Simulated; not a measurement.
# Barriers and T(E) in Si/ZnS/Ca, part 5 of 5

Wanted: barrier heights, local density of states and T(E) for Si/ZnS/Ca. The semiconductor is Si diamond(111), undoped, with its far face capped by hydrogen, and the metal is Ca fcc(111), with ZnS wurtzite(0001) between them (whole bilayers). After relaxation the nearest pair at the metal is Ca–Zn at 3.13 Å, along the normal. The common net has a side of 3.868 Å, which strains the semiconductor by +0.0 %, the layer between by +0.5 % and the metal by -0.9 %, against typed lattice constants near PBE's. The first steps treat the bulk crystals alone.

PBE DFT, plane waves, PAW files (the session's first sound run).

So far, transmission at the Fermi level (a spin, zone mean): step 6 (the contact's transmission, atomic planes in the barrier 8 …) 8.7e-6. Also channels of the lower lead: step 6 0.0417.

**8. The same cell, other settings: hamiltonian.xc = "revpbe"**

This step: PBE DFT, plane waves, PAW files; ballistic transmission by layer matching between semi-infinite leads; changed: hamiltonian.xc = "revpbe".

This run repeats an earlier one, its twin (the mis run, 4 atomic planes between the electrodes), with one setting changed (hamiltonian.xc; files written aside). It is meant to test how much rests on the functional. Where the input is shown as a difference, that is against the step before, not the twin.

Input file input.yaml:

```yaml
crystal:
  lattice:
    - [3.868, 0.0, 0.0]
    - [-1.934, 3.3497862618, 0.0]
    - [0.0, 0.0, 67.0172672842]
  atoms:
    - { symbol: Si, position: [0.0, 0.0, 0.1268329842] }
    - { symbol: Si, position: [0.33333333, 0.66666667, 0.138613657] }
    - { symbol: Si, position: [0.33333333, 0.66666667, 0.1739556757] }
    - { symbol: Si, position: [0.66666667, 0.33333333, 0.1857363485] }
    - { symbol: Si, position: [0.66666667, 0.33333333, 0.2210783671] }
    - { symbol: Si, position: [0.0, 0.0, 0.23285904] }
    - { symbol: Si, position: [0.0, 0.0, 0.2682010586] }
    - { symbol: Si, position: [0.33333333, 0.66666667, 0.2799817315] }
    - { symbol: Si, position: [0.33333333, 0.66666667, 0.3153237501] }
    - { symbol: Si, position: [0.66666667, 0.33333333, 0.327104423] }
    - { symbol: Si, position: [0.66666667, 0.33333333, 0.362354033] }
    - { symbol: Si, position: [0.0, 0.0, 0.3730924156] }
    - { symbol: S, position: [0.0, 0.0, 0.4064946786] }
    - { symbol: Zn, position: [0.33333333, 0.66666667, 0.4200712904] }
    - { symbol: S, position: [0.33333333, 0.66666667, 0.4540015462] }
    - { symbol: Zn, position: [0.0, 0.0, 0.4681426883] }
    - { symbol: Ca, position: [0.0, 0.0, 0.514844025] }
    - { symbol: Ca, position: [0.33333333, 0.66666667, 0.5621791992] }
    - { symbol: Ca, position: [0.66666667, 0.33333333, 0.6097768276] }
    - { symbol: Ca, position: [0.0, 0.0, 0.6574055742] }
    - { symbol: Ca, position: [0.33333333, 0.66666667, 0.7050343208] }
    - { symbol: Ca, position: [0.66666667, 0.33333333, 0.7526630674] }
    - { symbol: Ca, position: [0.0, 0.0, 0.800291814] }
    - { symbol: Ca, position: [0.33333333, 0.66666667, 0.8479205606] }
    - { symbol: Ca, position: [0.66666667, 0.33333333, 0.8955493072] }
    - { symbol: H, position: [0.0, 0.0, 0.1044506928] }
kpoints:
  mp_grid: { grid: [8, 8, 1] }
scf:
  occupations: { method: fermi_dirac, width: 0.1 }
  max_iter: 150
hamiltonian:
  xc: revpbe
efield:
  axis: 3
  dipole_correction: true
output:
  transmission:
    kmesh: [12, 12]
    e_range: [-2.5, 2.5]
    de: 0.05
    leads: [[4, 6], [21, 22]]
  dos: { projected: true, e_range: [-6, 5], de: 0.05 }
  write_potential: true
  write_density: true
  volumetric_format: npy
```

Run with:

```
> dft run input.yaml --threads 4 --pin off --max-ram 10240MiB --backend cpu --events-out ev --progress --plain --runs-dir out
```

Numbers of over 12 decimals in the logs are rounded to 6 here.

Log:

```text
[...]
Crystal: 26 atoms, lattice volume = 868.341 Å³
Basis set: ecut = 420 eV, 17119 PW (Γ)
Bands: 114, of which v1, the nominal top of the filled ones, is band 88 counted from 1 (87 counted from 0)
Symmetry: 6 space group operations
[...]
k-points: 10 of 64 (time reversal used)
[...]
SCF iter   1: F=—  HF=-32509.096370 eV  |F-HF|=—  |Δ(HF+E_count)|=         —  Δρ=5.16e-3  dr2=1.11e2  ethr=1.77e-3  p=0.021 e·Å  D=4.33e-3 V/Å  ΔV_dip=-0.29 eV  dr2_dipole=8.89e1  V_vac-E_F(+/−)=2.58/2.99 eV  ⟨swp⟩=17.1  Hψ=7718  notcnv=0
[...]
SCF iter  13: F=-32508.621212 eV  HF=-32508.621212 eV  |F-HF|=1.51e-8  |Δ(HF+E_count)|=   2.39e-9  Δρ=9.01e-7  dr2=2.52e-8  ethr=5.71e-11  p=0.079 e·Å  D=1.65e-2 V/Å  ΔV_dip=-1.10 eV  dr2_dipole=4.09e-9  V_vac-E_F(+/−)=2.81/4.01 eV  ⟨swp⟩=3.0  Hψ=2130  notcnv=0
[...]
SCF 1 converged in 13 iterations: F = -32508.621212 eV  dr2 = 2.52e-8
[...]
transmission: 118 of 1178 steps passed
transmission: 236 of 1178 steps passed
[...]
transmission: 1178 of 1178 steps passed
[...]
SCF converged after 13 iterations
Free energy (F): -32508.621212 eV
[...]
Internal energy: -32508.201378 eV  (E = F + TS)
E sigma→0 (E₀):  -32508.411295 eV
Entropy (-TS):   -0.419835 eV (-16.147 meV/atom)
Fermi energy:    4.182342 eV
Dipole field:    D = 0.016423 V/Å  (p = 0.078808 e·Å, saw-weighted, corrected)
Work function:   Φ+ = 2.8128 eV (in doubt: plateau slope 5.2e-1 eV/Å)   Φ− = 4.0120 eV
[...]
--- Band table (eV; the first three rows and the last of 10) ---
  k-point 0: bands = [... 84 lower, 3.1964, 3.4632, 3.4632, 3.5667, 4.0885, 4.3616, 4.4594, 4.7970, ... 22 higher]
  k-point 1: bands = [... 84 lower, 2.9601, 3.1674, 3.2482, 3.7585, 4.1542, 4.5078, 4.8442, 4.9509, ... 22 higher]
  k-point 2: bands = [... 84 lower, 2.8472, 3.2747, 3.6744, 4.0440, 4.3766, 4.5477, 4.7071, 4.9338, ... 22 higher]
  k-point 9: bands = [... 84 lower, 4.0421, 4.1052, 4.1908, 4.2135, 4.3594, 4.4905, 4.5469, 4.6325, ... 22 higher]
--- Transmission ---
  basis      : 121 plane waves across, 62 finite elements along
  points     : 19, standing for a mesh of 12 x 12
[...]
channels       : 0.000000e0 a spin
[...]
slowest decay  : 0.0433 /Å at (0.4167, 0.0000)
[...]
channels       : 9.861111e-1 a spin
[...]
slowest decay  : 0.0132 /Å at (0.1667, 0.1667)
  junction   : crystal 0 to crystal 1, 16.40 to 48.85 Å
    transmission   : 0.000000e0 a spin
[...]
```

Wall time 4.5 min (4 threads of Arm Neoverse V1, shared host); peak memory 2.7 GiB; 14 min of CPU time.

Numbers from this step:

* free energy: -32508.6212 eV
* Fermi energy: 4.182 eV
* channels of the upper lead: 0.9861
* potential step in the lower lead: 63.7 meV
* potential step in the upper lead: 6.7 meV

One spin. Table of transmission, zone mean by energy, zero at the Fermi level:

energy (eV), transmission, zone mean and a bar:
```
    -2.50      0.032 ###
    -2.35      0.033 ###
    -2.15      0.029 ##
    -2.00      0.025 ##
    -1.80      0.025 ##
    -1.65      0.026 ##
    -1.45      0.021 ##
    -1.30      0.020 ##
    -1.10      0.011 #
    -0.95      0.004 
    -0.80      0.001 
    -0.60      0.000 
    -0.45      0.000 
    -0.25      0.000 
    -0.10      0.000 
     0.00      0.000 
     0.10      0.000 
     0.25      0.087 ########
     0.45      0.111 ##########
     0.55      0.210 ##################
     0.60      0.105 #########
     0.80      0.096 ########
     0.95      0.118 ##########
     1.00      0.210 ##################
     1.10      0.202 #################
     1.25      0.346 ##############################
     1.30      0.323 ############################
     1.45      0.215 ###################
     1.65      0.170 ###############
     1.80      0.213 ##################
     1.85      0.220 ###################
     2.00      0.199 #################
     2.15      0.066 ######
     2.35      0.071 ######
     2.50      0.023 ##
```

One spin. The open channels, zone mean by energy, zero at the Fermi level:

```csv
energy (eV),lower lead,upper lead
-2.400,1.59,0.424
-2.200,1.55,0.424
-2.000,1.34,0.590
-1.800,1.02,0.590
-1.600,0.771,0.632
-1.400,0.646,0.757
-1.200,0.354,0.840
-1.000,0.312,0.840
-0.800,0.146,0.812
-0.600,0,0.896
-0.400,0,0.833
-0.200,0,0.632
0.000,0,0.986
0.200,0.125,0.778
0.400,0.333,0.986
0.600,0.5,1.19
0.800,0.75,1.05
1.000,0.986,1.36
1.200,1.36,1.19
1.400,1.74,1.07
1.600,2.03,1.07
1.800,2.15,0.903
2.000,2.24,0.819
2.200,1.74,0.694
2.400,1.95,0.660
```

Projected DOS an atom over height of the atomic layer and energy from the Fermi level. Layers: H Si Si Si Si Si Si Si Si Si Si Si Si S Zn S Zn Ca Ca Ca Ca Ca Ca Ca Ca Ca; projections on atoms miss part of the total, and the computed bands can run out at the top of the range; a column is the mean of 2 neighbouring layers, the last of those left over.

Ten even steps from '_' (0.00 states/eV) to '@' (1.08 states/eV), each cell a mean:
```
__....::----++..__________
__....::----==....________
____........::__::......__
__________......::....::::
______________..--====--==
________________--========
________________--********
..::::::::..____--++++++++
..------::..____::--------
..======--::..::::------==
--%%######++::**::--------
::**++++++++--++....::::::
--##++****##--##..::::::::
--######**##==##....::::..
--++++==++**##@@..........
--++******++**##____....__
======++**++@@==__________
**++======--##--..________
::::::..::--%%==::________
____......--@@**::________
..........--++==::________
__..........--::..________
```
Columns: height of the atomic layer (Å) from 7.75 to 58.4 (not evenly spaced); rows upwards: energy from the Fermi level (eV) from -6 to 1.1.

The mean transmission between -2.50 and +2.50 eV is 0.0752 against 0.0761 in the twin: a change of -1 %. At one or more of this run's solves the program warned of density in the dipole ramp over its bound, where dipole, forces and levels can be off.

**9. Results**

| Quantity | Value |
| --- | --- |
| valence edge of the semiconductor lead against the Fermi level, 4 planes | -0.60 eV |
| conduction edge of the semiconductor lead against the Fermi level, 4 planes | +0.05 eV |
| valence edge of the semiconductor lead against the Fermi level, 8 planes | -0.65 eV |
| conduction edge of the semiconductor lead against the Fermi level, 8 planes | +0.00 eV |
| valence edge of the semiconductor lead against the Fermi level, LDA | -0.50 eV |
| conduction edge of the semiconductor lead against the Fermi level, LDA | +0.05 eV |

The metal's Fermi level lies in the gap of the semiconductor, 0.05 eV under the first conduction channel and 0.60 eV over the last valence one, as read in the lead, away from the contact; bands can bend on the way there. The edges are read from the typed mesh and energy grid, to 0.05 eV at best; the semiconductor's potential still steps by 64 meV a period, so they depend on where the lead is cut. Adding 4 atomic planes to the layer under the metal moves the conduction edge by -0.05 eV, about one grid step or less. LDA moves the edges to -0.50 and +0.05 eV, 0.55 eV apart on the grid against 0.65 eV. The semiconductor is undoped and only a few nanometres thick, with its far face capped by hydrogen. A semilocal functional narrows gaps, and the two barriers add up to the gap, so their sum is too small. No spin-orbit coupling, phonons, disorder or image charges enter; the interfaces are ordered, one cell wide and lattice-matched by strain. Semilocal gaps are too small, which can bring a band edge of the barrier nearer to the Fermi level than it is.

[Logs are printed without paths, hosts, clocks, repeated set-up lines and the standing remarks that a program may print on its own settings, such as how far it seeks lower states.]

[Hosts, paths, dates, database ids (printed as entryN), source tags and the programs' standing remarks are cut or masked in the printed files.]
